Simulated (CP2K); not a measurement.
# Near-edge X-ray absorption of malononitrile by TDDFT, part 3 of 3

Aim: the absorption lines of gas-phase malononitrile (C K and N K edges), atom by atom, and how they depend on functional, basis and the core-level correction.

CP2K 2026.2; core excitations of malononitrile by linear-response TDDFT with core-valence separation.

So far. Step 8 (Another functional, N K edge): Against PBEh(45%) in aug-cc-pVDZ, the leading line moves by +4.66 eV, to 400.28 eV; the strength of N1's goes from 0.0557 to 0.0629. Step 9 (GW2X on another functional, C K edge): Against PBEh(45%) in aug-cc-pVDZ, the leading line moves by +6.24 eV, to 288.82 eV. For C3 the rule picks another line of the list in the two runs, so no shift is given. The next line of C2 over the strength cut lies 0.47 eV higher, against 0.11.

### Step 10. Another basis, N K edge

Level of this step: core excitations by linear-response TDDFT with core-valence separation, all-electron GAPW, PBEh(45%) (CP2K).

Changed: basis from aug-cc-pVDZ to aug-pc-1.

Input file run.inp:

```
&GLOBAL
  PROJECT mol
  RUN_TYPE ENERGY
  PRINT_LEVEL LOW
&END GLOBAL
&FORCE_EVAL
  &DFT
    BASIS_SET_FILE_NAME EMSL_BASIS_SETS
    POTENTIAL_FILE_NAME POTENTIAL
    AUTO_BASIS RI_XAS MEDIUM
    CHARGE 0
    &MGRID
      CUTOFF 300
      REL_CUTOFF 50
      NGRIDS 5
    &END MGRID
    &QS
      METHOD GAPW
    &END QS
    &POISSON
      PERIODIC NONE
      PSOLVER WAVELET
    &END POISSON
    &SCF
      SCF_GUESS ATOMIC
      EPS_SCF 1.0E-07
      MAX_SCF 60
    &END SCF
    &XC
      &XC_FUNCTIONAL
        &HYB_GGA_XC_PBEH
          _BETA 0.45
        &END HYB_GGA_XC_PBEH
      &END XC_FUNCTIONAL
      &HF
        FRACTION 0.45
        &MEMORY
          MAX_MEMORY 3000
        &END MEMORY
      &END HF
    &END XC
    &XAS_TDP
      &DONOR_STATES
        DEFINE_EXCITED BY_INDEX
        ATOM_LIST 1
        STATE_TYPES 1s
        N_SEARCH 5
        LOCALIZE
      &END DONOR_STATES
      TAMM_DANCOFF T
      N_EXCITED 30
      GRID N 150 200
      &KERNEL
        RI_REGION 3
        &XC_FUNCTIONAL
          &HYB_GGA_XC_PBEH
            _BETA 0.45
          &END HYB_GGA_XC_PBEH
        &END XC_FUNCTIONAL
        &EXACT_EXCHANGE
          FRACTION 0.45
        &END EXACT_EXCHANGE
      &END KERNEL
    &END XAS_TDP
    &LOCALIZE
    &END LOCALIZE
  &END DFT
  &SUBSYS
    &CELL
      ABC 13 13 13
      PERIODIC NONE
    &END CELL
    &TOPOLOGY
      &CENTER_COORDINATES
      &END CENTER_COORDINATES
    &END TOPOLOGY
    &COORD
      N    -2.185467    0.994303   -0.018480
      C    -1.215252    0.355273   -0.012393
      C    -0.000091   -0.462041    0.007283
      C     1.216769    0.353329   -0.005124
      N     2.186780    0.992751   -0.016070
      H    -0.006831   -1.096580    0.907398
      H     0.004093   -1.137035   -0.862613
    &END COORD
    &KIND N
      BASIS_SET aug-pc-1
      POTENTIAL ALL
    &END KIND
    &KIND C
      BASIS_SET aug-pc-1
      POTENTIAL ALL
    &END KIND
    &KIND H
      BASIS_SET aug-pc-1
      POTENTIAL ALL
    &END KIND
  &END SUBSYS
&END FORCE_EVAL
```

Run with:

```sh
$ OMP_NUM_THREADS=2 cp2k.psmp -i run.inp -o run.out
```

Numbers of over 12 decimals in the logs are rounded to 6 here.

Output:

```text
 [... SCF ...]
 Total energy:                                              -224.681999
 [...]
  # Start of calculations for donor state of type 1s for atom   1 of kind N
    The following localized MO(s) have been associated with the donor state(s)
    based on the overlap with the components of a minimal STO basis:
                                             Spin   MO index     overlap(sum)
                                                1          2          0.99350
    The next best overlap for spin 1 is 0.00000 for MO with index    1
    Mulliken population analysis retricted to the associated MO(s) yields:
                                                  Spin  MO index     charge
                                                     1         2      0.993
    Calculations done:
    First singlet XAS excitation energy (eV):                395.203039
  !===========================================================================!
  !     End of TDDFPT driven X-rays absorption spectroscopy calculations      !
  !===========================================================================!
 ENERGY| Total FORCE_EVAL ( QS ) energy [hartree]           -224.681999
```

Wall time 37 s (2 threads of Arm Neoverse V1, shared host); peak memory 1.4 GiB; 64 s of CPU time.

Against PBEh(45%) in aug-cc-pVDZ, the leading line moves by -0.42 eV, to 395.20 eV.

| atom | energy (eV) | states | strength, one atom |
| --- | --- | --- | --- |
| N1 (bonded to C), 2 alike | 395.20 | 1 | 0.0577 |
|  | 395.40 | 1 | 0.0574 |
|  | 399.92 | 1 | 0.0032 |
|  | 400.24 | 1 | 0.0018 |

### Step 11. Another basis, C K edge

Changed: basis from aug-cc-pVDZ to 6-311G**.

Input file run.inp:

```
&GLOBAL
  PROJECT mol
  RUN_TYPE ENERGY
  PRINT_LEVEL LOW
&END GLOBAL
&FORCE_EVAL
  &DFT
    BASIS_SET_FILE_NAME EMSL_BASIS_SETS
    POTENTIAL_FILE_NAME POTENTIAL
    AUTO_BASIS RI_XAS MEDIUM
    CHARGE 0
    &MGRID
      CUTOFF 300
      REL_CUTOFF 50
      NGRIDS 5
    &END MGRID
    &QS
      METHOD GAPW
    &END QS
    &POISSON
      PERIODIC NONE
      PSOLVER WAVELET
    &END POISSON
    &SCF
      SCF_GUESS ATOMIC
      EPS_SCF 1.0E-07
      MAX_SCF 60
    &END SCF
    &XC
      &XC_FUNCTIONAL
        &HYB_GGA_XC_PBEH
          _BETA 0.45
        &END HYB_GGA_XC_PBEH
      &END XC_FUNCTIONAL
      &HF
        FRACTION 0.45
        &MEMORY
          MAX_MEMORY 3000
        &END MEMORY
      &END HF
    &END XC
    &XAS_TDP
      &DONOR_STATES
        DEFINE_EXCITED BY_INDEX
        ATOM_LIST 2 3
        STATE_TYPES 1s 1s
        N_SEARCH 5
        LOCALIZE
      &END DONOR_STATES
      TAMM_DANCOFF T
      N_EXCITED 30
      GRID C 150 200
      &KERNEL
        RI_REGION 3
        &XC_FUNCTIONAL
          &HYB_GGA_XC_PBEH
            _BETA 0.45
          &END HYB_GGA_XC_PBEH
        &END XC_FUNCTIONAL
        &EXACT_EXCHANGE
          FRACTION 0.45
        &END EXACT_EXCHANGE
      &END KERNEL
    &END XAS_TDP
    &LOCALIZE
    &END LOCALIZE
  &END DFT
  &SUBSYS
    &CELL
      ABC 13 13 13
      PERIODIC NONE
    &END CELL
    &TOPOLOGY
      &CENTER_COORDINATES
      &END CENTER_COORDINATES
    &END TOPOLOGY
    &COORD
      N    -2.185467    0.994303   -0.018480
      C    -1.215252    0.355273   -0.012393
      C    -0.000091   -0.462041    0.007283
      C     1.216769    0.353329   -0.005124
      N     2.186780    0.992751   -0.016070
      H    -0.006831   -1.096580    0.907398
      H     0.004093   -1.137035   -0.862613
    &END COORD
    &KIND N
      BASIS_SET 6-311G**
      POTENTIAL ALL
    &END KIND
    &KIND C
      BASIS_SET 6-311G**
      POTENTIAL ALL
    &END KIND
    &KIND H
      BASIS_SET 6-311G**
      POTENTIAL ALL
    &END KIND
  &END SUBSYS
&END FORCE_EVAL
```

Output:

```text
 [... SCF ...]
 Total energy:                                              -224.766277
 [...]
  # Start of calculations for donor state of type 1s for atom   2 of kind C
    The following localized MO(s) have been associated with the donor state(s)
    based on the overlap with the components of a minimal STO basis:
                                             Spin   MO index     overlap(sum)
                                                1          5          1.00090
[...]
Mulliken population analysis retricted to the associated MO(s) yields:
                                                  Spin  MO index     charge
                                                     1         3      0.999
    Calculations done:
    First singlet XAS excitation energy (eV):                285.466451
  !===========================================================================!
  !     End of TDDFPT driven X-rays absorption spectroscopy calculations      !
  !===========================================================================!
 ENERGY| Total FORCE_EVAL ( QS ) energy [hartree]           -224.766277
```

Wall time 28 s (2 threads); peak memory 1.2 GiB; 47 s of CPU time.

Against PBEh(45%) in aug-cc-pVDZ, the leading line moves by -0.32 eV, to 282.26 eV. For C3 the rule picks another line of the list in the two runs, so no shift is given.

| atom | energy (eV) | states | strength, one atom |
| --- | --- | --- | --- |
| C2 (bonded to C and N), 2 alike | 282.26 | 1 | 0.0536 |
|  | 282.37 | 1 | 0.0565 |
|  | 285.43 | 1 | 0.0126 |
|  | 285.96 | 1 | 0.0029 |
| C3 (bonded to 2 C and 2 H) | 285.47 | 1 | 0.0091 |
|  | 285.53 | 1 | 0.0127 |
|  | 286.40 | 1 | 0.0204 |
|  | 288.04 | 1 | 0.0370 |

### Step 12. The C K edge level by level

| level | exact exchange (%) | C2 (eV) | C3 (eV) |
| --- | --- | --- | --- |
| PBEh(45%) | 45 | 282.58 | 285.74* |
| BHandHLYP | 50 | 284.62 | 287.92 |
| PBEh(45%) + GW2X | 45 | 289.22 | 292.09* |
| BHandHLYP + GW2X | 50 | 288.82 | 291.83 |

Leading lines; a star marks one with a weaker line over the strength cut below it.

### Step 13. The N K edge level by level

| level | exact exchange (%) | N1 (eV) |
| --- | --- | --- |
| PBEh(45%) | 45 | 395.62 |
| PBEh(60%) | 60 | 400.28 |
| PBEh(45%) + GW2X | 45 | 401.24 |

Leading lines.

### Step 14. What came out

```yaml
c_1s_ionisation_energy_pbeh_45_gw2x: C2 294.81 and C3 295.68 eV
n_1s_ionisation_energy_pbeh_45_gw2x: N1 407.18 eV
c_k_edge_leading_lines_pbeh_45_gw2x: C2 289.22 eV and C3 292.09 eV
n_k_edge_leading_lines_pbeh_45_gw2x: N1 401.24 eV
```

With GW2X the ionisation energy of C2 follows the functional less (294.81 and 294.86 eV) than the term value does (5.59 and 6.04 eV). At the C K edge the leading line of C2 moves from 282.6 eV (PBEh(45%)) to 284.6 eV (BHandHLYP); with GW2X it lies at 289.2 eV (PBEh(45%)) and 288.8 eV (BHandHLYP). At PBEh(45%) + GW2X the leading lines run from C2 (bonded to C and N) to C3 (bonded to 2 C and 2 H) over 2.87 eV. At the N K edge the leading line of N1 moves from 395.6 eV (PBEh(45%)) to 400.3 eV (PBEh(60%)); with GW2X it lies at 401.2 eV (PBEh(45%)). Lines are vertical, at one geometry, with no vibrational structure. GW2X ionisation energies and lines can be off by 1 to 2 eV either way, and a good line position may hide errors that cancel. These values hold no scalar relativity, about 0.1 eV for C 1s. Rydberg lines, and the discretised continuum above threshold, depend on the basis and the box.

[Banner, clock and machine lines of the logs are left out without a mark of their own.]

[Logs are printed without paths, hosts, clocks, repeated set-up lines and the standing remarks that a program may print on its own settings, such as how far it seeks lower states.]

[Hosts, paths, dates, database ids (printed as entryN), source tags and the programs' standing remarks are cut or masked in the printed files.]
